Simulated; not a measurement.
**(PbS)2(AgBr)2 [001] superlattice, started as rocksalt type: phonon inputs changed**

Aim: a phonon run on (PbS)2(AgBr)2 [001] superlattice, started as rocksalt type at the usual settings, then tests of other inputs against it.

Calculated with an electronic-structure code; DFT PBEsol, scalar-relativistic, plane waves, PAW.

The structure was built from a prototype and need not be the compound's stable phase.

In doubt: the program warns that the response may not be converged on this k-mesh, which bears on the force constants and all frequencies.

## Step 1: Set-up

Symmetry: P4/nmm, No. 129, tetragonal system. The conventional cell has a = 4.155 Å, b = 4.155 Å, c = 11.240 Å, α = 90.00°, β = 90.00°, γ = 90.00°. Ag has 1 S at 2.51 Å and 5 Br at 2.76 to 2.97 Å nearest. Nearest to Br lie 5 Ag at 2.76 to 2.97 Å and 1 Pb at 3.04 Å. Nearest to Pb lie 5 S at 2.92 to 2.94 Å and 1 Br at 3.04 Å. Nearest to S lie 1 Ag at 2.51 Å and 5 Pb at 2.92 to 2.94 Å. Farther neighbours and most contacts between anions are not listed.

## Step 2: Modes at Γ

The cell comes from relaxations at this level that are not shown. The zone centre is the only wavevector solved here; it holds the modes that light can see, as far as symmetry allows. The response to a homogeneous field gives the Born charges and the dielectric tensor, and its change with displacement the Raman tensors.

File input.yaml:

```yaml
crystal:
  lattice:
    - [2.9381894694, 2.9381894694, 0.0]
    - [-2.9381894694, 2.9381894694, 0.0]
    - [0.0, 0.0, 11.2397494631]
  atoms:
    - { symbol: Ag, position: [0.0, 0.0, 0.4819464659] }
    - { symbol: Ag, position: [0.5, 0.5, 0.7680535341] }
    - { symbol: Br, position: [0.5, 0.5, 0.5223717525] }
    - { symbol: Br, position: [1.0, 0.0, 0.7276282475] }
    - { symbol: Pb, position: [0.0, 0.0, -0.0017343119] }
    - { symbol: Pb, position: [0.5, 0.5, 0.2517343119] }
    - { symbol: S, position: [0.5, 0.5, -0.0083080665] }
    - { symbol: S, position: [1.0, 0.0, 0.2583080665] }
kpoints:
  mp_grid: { grid: [8, 8, 2] }
hamiltonian:
  xc: pbesol
scf:
  occupations: { method: fixed }
output:
  eigenvalues: true
phonons:
  method: dfpt
  dielectric: true
  rigid_motions: translations
  raman: true
```

On the command line:

```console
$ dft run input.yaml --threads 4 --pin off --max-ram 14336MiB --backend cpu --events-out ev --progress --plain --runs-dir out
```

Numbers of over 12 decimals in the logs are rounded to 6 here.

Output:

```text
Engine: dft, aarch64-unknown-linux-gnu
Pseudopotentials: kind: paw
Pseudopotential: Ag, paw, valence charge 19, recommended cutoff 420 eV (normal), Ag.paw
Pseudopotential: Br, paw, valence charge 7, recommended cutoff 420 eV (normal), Br.paw
Pseudopotential: Pb, paw, valence charge 14, recommended cutoff 420 eV (normal), Pb.paw
Pseudopotential: S, paw, valence charge 6, recommended cutoff 420 eV (normal), S.paw
Functional definition: PBEsol
  exchange = pbesol_x
  correlation = pbesol_c
Crystal: 8 atoms, lattice volume = 194.065 Å³
Basis set: ecut = 420 eV, 3773 PW (Γ), exchange–correlation on 60×60×160 points (8 copies of the dense FFT grid, shifted against one another)
Bands: 56, of which v1, the nominal top of the filled ones, is band 46 counted from 1 (45 counted from 0)
Symmetry: 16 space group operations
k-points: 42 of 128 (irreducible under 2 space group operations, time reversal used)
Non-local potential: Ag, projectors of the file, l = 0: 3, l = 1: 2, l = 2: 2, l = 3: 1
Non-local potential: Br, projectors of the file, l = 0: 2, l = 1: 2, l = 2: 2
Non-local potential: Pb, projectors of the file, l = 0: 2, l = 1: 2, l = 2: 2, l = 3: 2
Non-local potential: S, projectors of the file, l = 0: 2, l = 1: 2, l = 2: 2
PAW form: soft (Blöchl's): semilocal exchange-correlation on the pseudo side does not see the compensation charge
PAW frozen core: Ag, regenerated for the run's functional, and the local potential with it (the file was generated under x = pbe(κ = 0.804, μ = 0.219515), c = pbe(β = 0.066725))
PAW frozen core: Br, regenerated for the run's functional, and the local potential with it (the file was generated under x = pbe(κ = 0.804, μ = 0.219515), c = pbe(β = 0.066725))
PAW frozen core: Pb, regenerated for the run's functional, and the local potential with it (the file was generated under x = pbe(κ = 0.804, μ = 0.219515), c = pbe(β = 0.066725))
PAW frozen core: S, regenerated for the run's functional, and the local potential with it (the file was generated under x = pbe(κ = 0.804, μ = 0.219515), c = pbe(β = 0.066725))
PAW one-centre angular grid: Ag, 590 points (default); XC on 64 Gauss nodes
PAW one-centre angular grid: Br, 110 points (default); XC on 64 Gauss nodes
PAW one-centre angular grid: Pb, 590 points (default); XC on 64 Gauss nodes
PAW one-centre angular grid: S, 110 points (default); XC on 64 Gauss nodes
Initial density: superposition of atomic densities (neutral atoms: chi_scale 0, normalization atom), corrected by the library's trained network
Initial wavefunctions: pseudopotential atomic-orbital guess
Functional: x = pbesol(κ = 0.804, μ = 0.123457), c = pbesol(β = 0.046)
SCF iter   1: F=—  HF=-45800.471485 eV  |F-HF|=—  |Δ(HF+E_count)|=         —  Δρ=5.14e-3  dr2=7.31e-2  ethr=1.77e-3  ⟨swp⟩=4.9  Hψ=7894  notcnv=0  defer=322
preconditioner: auto → Resta (q_TF=auto, 2.409 Å⁻¹)  ε∞=4.9  [insulator: Δε(μ)=0.843 eV  Ē_g=11.797 eV  n_scr=48 (ndim 8)  ℏωp=23.2 eV  f_vac=0.005  ε∞_Penn≈4.9]
SCF iter   2: F=—  HF=-45800.455037 eV  |F-HF|=—  |Δ(HF+E_count)|=   1.64e-2  Δρ=1.58e-3  dr2=6.03e-3  ethr=7.94e-5  ⟨swp⟩=2.0  Hψ=3868  notcnv=0  defer=336
SCF iter   3: F=—  HF=-45800.453736 eV  |F-HF|=—  |Δ(HF+E_count)|=   1.30e-3  Δρ=6.24e-4  dr2=8.58e-4  ethr=6.56e-6  ⟨swp⟩=2.1  Hψ=3387  notcnv=0  defer=336
SCF iter   4: F=—  HF=-45800.453660 eV  |F-HF|=—  |Δ(HF+E_count)|=   7.57e-5  Δρ=2.07e-4  dr2=7.94e-5  ethr=9.32e-7  ⟨swp⟩=2.4  Hψ=3713  notcnv=0  defer=323
SCF iter   5: F=—  HF=-45800.453686 eV  |F-HF|=—  |Δ(HF+E_count)|=   2.56e-5  Δρ=5.67e-5  dr2=7.33e-6  ethr=8.63e-8  ⟨swp⟩=2.2  Hψ=3379  notcnv=0  defer=218
SCF iter   6: F=—  HF=-45800.453712 eV  |F-HF|=—  |Δ(HF+E_count)|=   2.61e-5  Δρ=1.39e-5  dr2=3.99e-7  ethr=7.97e-9  ⟨swp⟩=2.0  Hψ=3221  notcnv=0  defer=185
SCF iter   7: F=—  HF=-45800.453712 eV  |F-HF|=—  |Δ(HF+E_count)|=   4.21e-7  Δρ=3.47e-6  dr2=4.31e-8  ethr=4.33e-10  ⟨swp⟩=2.0  Hψ=3551  notcnv=0  defer=185
SCF iter   8: F=—  HF=-45800.453712 eV  |F-HF|=—  |Δ(HF+E_count)|=   1.57e-8  Δρ=9.13e-7  dr2=2.19e-9  ethr=4.68e-11  ⟨swp⟩=2.0  Hψ=3223  notcnv=0  defer=185
SCF iter   9: F=-45800.453712 eV  HF=-45800.453712 eV  |F-HF|=1.46e-11  |Δ(HF+E_count)|=   1.19e-9  Δρ=2.33e-7  dr2=8.85e-11  ethr=1.00e-12  ⟨swp⟩=14.5  Hψ=19024  notcnv=0
SCF 1 converged in 9 iterations: F = -45800.453712 eV  dr2 = 8.85e-11
  greatest PAW one-centre occupation: 1.001 electrons in one spin orbital (limit 2), on the Ag atom at site 1 (counted from 0), in its partial waves of l = 0
DFPT response loops at Γ: preconditioner auto → Resta (q_TF=auto, 2.409 Å⁻¹)  ε∞=8.1 (no band partly filled); β = 1.00, the filter's whole step (`scf.mixing.beta` (0.50) is not read by the response loops at its default; to damp them type it under 1.00, their step now; it binds the ground state too); Broyden in place of MSR1
── the response to a field inside a basis, on 10×10×4 k-points: an SCF that follows is theirs, and a resumed run solves both again ──
Bands: 47, of which v1, the nominal top of the filled ones, is band 46 counted from 1 (45 counted from 0)
k-points: 30
Initial density: handed on by an earlier stage of this run
Initial wavefunctions: pseudopotential atomic-orbital guess (no wavefunctions were taken with the density)
Eigensolver: Dense (30 Hₖ)
SCF iter   1: F=—  HF=-45800.119584 eV  |F-HF|=—  |Δ(HF+E_count)|=         —  Δρ=5.68e-4  dr2=3.30e-4  ethr=1.00e-1
preconditioner: auto → Resta (q_TF=auto, 2.409 Å⁻¹)  ε∞=6.6  [insulator: Δε(μ)=1.132 eV  Ē_g=9.828 eV  n_scr=48 (ndim 8)  ℏωp=23.2 eV  f_vac=0.002  ε∞_Penn≈6.6]
SCF iter   2: F=—  HF=-45800.119561 eV  |F-HF|=—  |Δ(HF+E_count)|=   2.25e-5  Δρ=2.31e-4  dr2=5.35e-5  ethr=3.59e-7
SCF iter   3: F=—  HF=-45800.119577 eV  |F-HF|=—  |Δ(HF+E_count)|=   1.58e-5  Δρ=9.71e-5  dr2=9.77e-6  ethr=5.81e-8
SCF iter   4: F=—  HF=-45800.119581 eV  |F-HF|=—  |Δ(HF+E_count)|=   3.92e-6  Δρ=1.65e-5  dr2=6.46e-7  ethr=1.06e-8
SCF iter   5: F=—  HF=-45800.119581 eV  |F-HF|=—  |Δ(HF+E_count)|=   1.88e-7  Δρ=5.40e-6  dr2=6.23e-8  ethr=7.02e-10
SCF iter   6: F=—  HF=-45800.119581 eV  |F-HF|=—  |Δ(HF+E_count)|=   3.68e-8  Δρ=1.15e-6  dr2=3.29e-9  ethr=6.77e-11
SCF iter   7: F=—  HF=-45800.119581 eV  |F-HF|=—  |Δ(HF+E_count)|=   2.68e-9  Δρ=3.04e-7  dr2=1.72e-10  ethr=3.58e-12
SCF iter   8: F=-45800.119581 eV  HF=-45800.119581 eV  |F-HF|=7.28e-12  |Δ(HF+E_count)|=  9.46e-11  Δρ=4.91e-8  dr2=4.47e-12  ethr=1.00e-12
SCF 1 converged in 8 iterations: F = -45800.119581 eV  dr2 = 4.47e-12
DFPT response loops at Γ: preconditioner auto → Resta (q_TF=auto, 2.409 Å⁻¹)  ε∞=7.3 (no band partly filled); β = 1.00, the filter's whole step (`scf.mixing.beta` (0.50) is not read by the response loops at its default; to damp them type it under 1.00, their step now; it binds the ground state too); Broyden in place of MSR1
DFPT response loops at Γ: mixed as the last ones told, above
WARN: field response: the Raman tensors and χ⁽²⁾ stand inside a basis, whose 10×10×4 points do not settle the susceptibility there: take them as unconverged, whatever they are read to err by, and compare with a denser kpoints.mp_grid
WARN: field response: inside a basis, on 10×10×4 points, no mesh in reach settles it: take ε∞, Z* and everything formed from them with what they may err, as stated (eps_inf_uncertainty, zstar_uncertainty_e), and compare with field_mesh: kpoints on a denser kpoints.mp_grid
WARN: field response: ε∞ stands inside a basis, on 10×10×4 points; the force constants stand on the 8×8×2 k-mesh, whose period is 9.26 times the interband length at k = (0.0000, 0.3750, 0.0000), direct gap 1.396 eV, under 14: take them and everything formed from them as unconverged, and compare with a denser kpoints.mp_grid
SCF converged after 9 iterations
Free energy (F): -45800.453712 eV
Harris-Foulkes:  -45800.453712 eV  (|F-HF|=1.46e-11)
Internal energy: -45800.453712 eV  (E = F + TS)
E sigma→0 (E₀):  -45800.453712 eV
Fermi energy:    8.621155 eV
--- Per-component energies (eV) ---
  E_band       = -824.045428
  E_kinetic    = 2109.962298
  E_local      = -9487.911764  (includes V_loc(G=0)·N_el)
  E_nonlocal   = 1073.980118
  E_hartree    = 4059.835984
  E_xc         = -1518.478251
  E_vxc        = -1113.373265  (∫ρ·V_xc dr)
  E_paw        = -33755.267313  (= ΣΔE_a)
  E_vpaw       = -1526.374715  (= ΣTr[D̂ρ^β])
  E_aug_tail   = 0.000682  (compensation charges beyond the density's cutoff)
  E_ewald      = -8283.653617
  E_core_change = 1.078151  (= ΣΔE_core)
  E_smearing   = -0.000000  (= −TS)
  E_closure    = 0.000000  (closes the sum)
  Σ components = -45800.453712   (vs F -45800.453712, Δ=0.00e0)
--- Band table (eV; the first three rows and the last of 42) ---
  k-point 0: bands = [... 42 lower, 6.7081, 6.7081, 6.9360, 7.0417, 10.6159, 11.2384, 11.9357, 12.3859, ... 6 higher]
  k-point 1: bands = [... 42 lower, 6.6547, 6.8228, 6.8228, 7.0513, 10.0300, 10.2488, 12.8215, 13.1883, ... 6 higher]
  k-point 2: bands = [... 42 lower, 6.6835, 6.8981, 7.2190, 7.6076, 10.8921, 11.3977, 11.7354, 12.1044, ... 6 higher]
  k-point 41: bands = [... 42 lower, 6.3390, 6.3390, 6.7321, 6.7321, 10.3310, 10.3310, 12.9062, 12.9062, ... 6 higher]
--- Phonons (Γ-DFPT): 8 representative perturbations + reference, on 42 of 128 k-points (Σ response iterations 27) ---
  k mesh reduced under 2 symmetry operations, with k and −k counted as one. Each operation leaves every solved perturbation unchanged. A smaller set is not considered because the run solves the response to a homogeneous field
  ASR residual: 1.785e-4 → 0.000e0 eV/Å²; symmetrization residual: 1.567e-5 eV/Å²
  ASR residual per site (eV/Å²): 1.34e-4 1.34e-4 3.01e-5 3.01e-5 1.79e-4 1.79e-4 1.77e-5 1.77e-5
  Γ frequencies (cm⁻¹): 0.00 0.00 0.00 20.28 20.28 27.26 27.26 35.22 35.22 41.68 41.68 56.50 81.37 81.37 88.96 89.72 90.55 90.55 108.09 108.09 111.74 143.86 217.28 229.20
  ε∞ (high-frequency dielectric tensor):
       12.432552    -0.000000     0.000000
       -0.000000    12.432552    -0.000000
        0.000000    -0.000000    10.455396
  ε⁰ (static dielectric tensor: ions relaxed, cell fixed):
      140.388342     0.000000    -0.000000
        0.000000   140.388342     0.000000
       -0.000000     0.000000    19.906117
  ε⁰ − ε∞ (ionic part):
      127.955790     0.000000    -0.000000
        0.000000   127.955790     0.000000
       -0.000000     0.000000     9.450721
  softest optical mode at Γ: 20.28 cm⁻¹; the repairs (sum rule, projections) moved no ω² at Γ by more than (1.88 cm⁻¹)²
  Born effective charges Z* (e; rows j = field, columns β = displacement):
    site 0:
         1.56518    0.00000    0.00000
        -0.00000    1.56518   -0.00000
         0.00000   -0.00000    1.57193
    site 1:
         1.56518    0.00000    0.00000
        -0.00000    1.56518   -0.00000
         0.00000   -0.00000    1.57193
    site 2:
        -1.50898   -0.00000   -0.00000
         0.00000   -1.50898    0.00000
        -0.00000    0.00000   -2.73223
    site 3:
        -1.50898   -0.00000   -0.00000
         0.00000   -1.50898    0.00000
        -0.00000    0.00000   -2.73223
    site 4:
         4.60033   -0.00000    0.00000
         0.00000    4.60033    0.00000
         0.00000   -0.00000    3.28170
    site 5:
         4.60033   -0.00000    0.00000
         0.00000    4.60033    0.00000
         0.00000   -0.00000    3.28170
    site 6:
        -4.65653    0.00000   -0.00000
        -0.00000   -4.65653   -0.00000
         0.00000   -0.00000   -2.12140
    site 7:
        -4.65653    0.00000   -0.00000
        -0.00000   -4.65653   -0.00000
         0.00000   -0.00000   -2.12140
  Z* charge neutrality: 7.553e-2 e pre-enforcement
  solved inside a basis spanned on kpoints, on 10×10×4 k-points transformed towards the longest dipole, which do not settle them: ε∞ is read to err by 1.3e-1, Z* by 1.0e-1 e (field_mesh: kpoints solves on kpoints); Z* is corrected for what the basis lacks
  Raman tensors (in the event stream and the table raman_tensors.tsv): an entry may err by 3.9e1 Å², one of the second-order susceptibility by 8.4e-17 pm/V (basis, points and sum rule); their sum over the sites missed zero by 8.882e-16 Å² ahead of its enforcement
  optical modes at Γ without the LO–TO term, one row a degenerate level:
      ω (cm⁻¹)  modes    IR ((D/Å)²/amu)  static Raman (Å⁴/amu)  depolarisation
         20.28      2             1.0027                 0.0000               —
         27.26      2             0.0000                34.7788           0.750
         35.22      2             0.0000                 5.0449           0.750
         41.68      2            25.6330                 0.0000               —
         56.50      1             0.0000                62.1881           0.001
         81.37      2             0.0000                60.8819           0.750
         88.96      1             0.0000               161.3270           0.008
         89.72      1             3.0674                 0.0000               —
         90.55      2            49.9297                 0.0000               —
        108.09      2             0.0000                21.9964           0.750
        111.74      1             4.3583                 0.0000               —
        143.86      1             0.0000               754.2363           0.367
        217.28      1             0.0000              1015.8762           0.051
        229.20      1             6.8173                 0.0000               —
  optical modes at Γ + LO–TO along q̂ = [1.0000, 0.0000, 0.0000]:
      ω (cm⁻¹)  modes    IR ((D/Å)²/amu)  static Raman (Å⁴/amu)  depolarisation
         20.28      1             0.5014                 0.0000               —
         21.12      1             0.0031                 0.0000               —
         27.26      2             0.0000                34.7788           0.750
         35.22      2             0.0000                 5.0449           0.750
         41.68      1            12.8165                 0.0000               —
         56.50      1             0.0000                62.1881           0.001
         60.83      1             0.2779                 0.0000               —
         81.37      2             0.0000                60.8819           0.750
         88.96      1             0.0000               161.3270           0.008
         89.72      1             3.0674                 0.0000               —
         90.55      1            24.9648                 0.0000               —
        108.09      2             0.0000                21.9964           0.750
        111.74      1             4.3583                 0.0000               —
        143.86      1             0.0000               754.2363           0.367
        200.11      1            38.0017                 0.0000               —
        217.28      1             0.0000              1015.8762           0.051
        229.20      1             6.8173                 0.0000               —
  optical modes at Γ + LO–TO along q̂ = [0.0000, 1.0000, 0.0000]:
      ω (cm⁻¹)  modes    IR ((D/Å)²/amu)  static Raman (Å⁴/amu)  depolarisation
         20.28      1             0.5014                 0.0000               —
         21.12      1             0.0031                 0.0000               —
         27.26      2             0.0000                34.7788           0.750
         35.22      2             0.0000                 5.0449           0.750
         41.68      1            12.8165                 0.0000               —
         56.50      1             0.0000                62.1881           0.001
         60.83      1             0.2779                 0.0000               —
         81.37      2             0.0000                60.8819           0.750
         88.96      1             0.0000               161.3270           0.008
         89.72      1             3.0674                 0.0000               —
         90.55      1            24.9648                 0.0000               —
        108.09      2             0.0000                21.9964           0.750
        111.74      1             4.3583                 0.0000               —
        143.86      1             0.0000               754.2363           0.367
        200.11      1            38.0017                 0.0000               —
        217.28      1             0.0000              1015.8762           0.051
        229.20      1             6.8173                 0.0000               —
  optical modes at Γ + LO–TO along q̂ = [0.0000, 0.0000, 1.0000]:
      ω (cm⁻¹)  modes    IR ((D/Å)²/amu)  static Raman (Å⁴/amu)  depolarisation
         20.28      2             1.0027                 0.0000               —
         27.26      2             0.0000                34.7788           0.750
         35.22      2             0.0000                 5.0449           0.750
         41.68      2            25.6330                 0.0000               —
         56.50      1             0.0000                62.1881           0.001
         81.37      2             0.0000                60.8819           0.750
         88.96      1             0.0000               161.3270           0.008
         90.55      2            49.9297                 0.0000               —
         96.38      1             0.3734                 0.0000               —
        108.09      2             0.0000                21.9964           0.750
        133.17      1             4.6036                 0.0000               —
        143.86      1             0.0000               754.2363           0.367
        217.28      1             0.0000              1015.8762           0.051
        247.02      1             9.2660                 0.0000               —
```

The job ended after 13 min (4 threads of Arm Neoverse V1, shared host; peak memory 3.2 GiB; 50 min of CPU time).

The column dr2 measures how far the density is from self-consistency, as an energy; F and HF (Harris–Foulkes) agree once it is small.

Numbers from this step:

```yaml
gap_on_the_k_mesh: 0.9122 eV
volume_per_atom: 24.26 Å³
sum_rule_residual_before_enforcement: 1.79e-4 eV/Å²
miss_of_the_charge_sum_rule: 0.07553 e
estimated_error_of_the_dielectric_tensor: 0.1277
estimated_error_of_the_born_charges: 0.1033 e
point_group: 4/mmm
highest_optical_mode_at_the_zone_centre_no_lo_to_term: 229.2 cm⁻¹
lowest_optical_zone_centre_mode: 20.28 cm⁻¹
mean_high_frequency_dielectric_constant: 11.77
largest_born_charge_third_of_the_trace: 4.161 e
mean_static_dielectric_constant: 100.2
top_of_the_zone_centre_spectrum_with_the_field: 247.0 cm⁻¹
```

(Part 1 of 2 ends here.)

[Logs are printed without paths, hosts, clocks, repeated set-up lines and the standing remarks that a program may print on its own settings, such as how far it seeks lower states.]

[Hosts, paths, dates, database ids (printed as entryN), source tags and the programs' standing remarks are cut or masked in the printed files.]
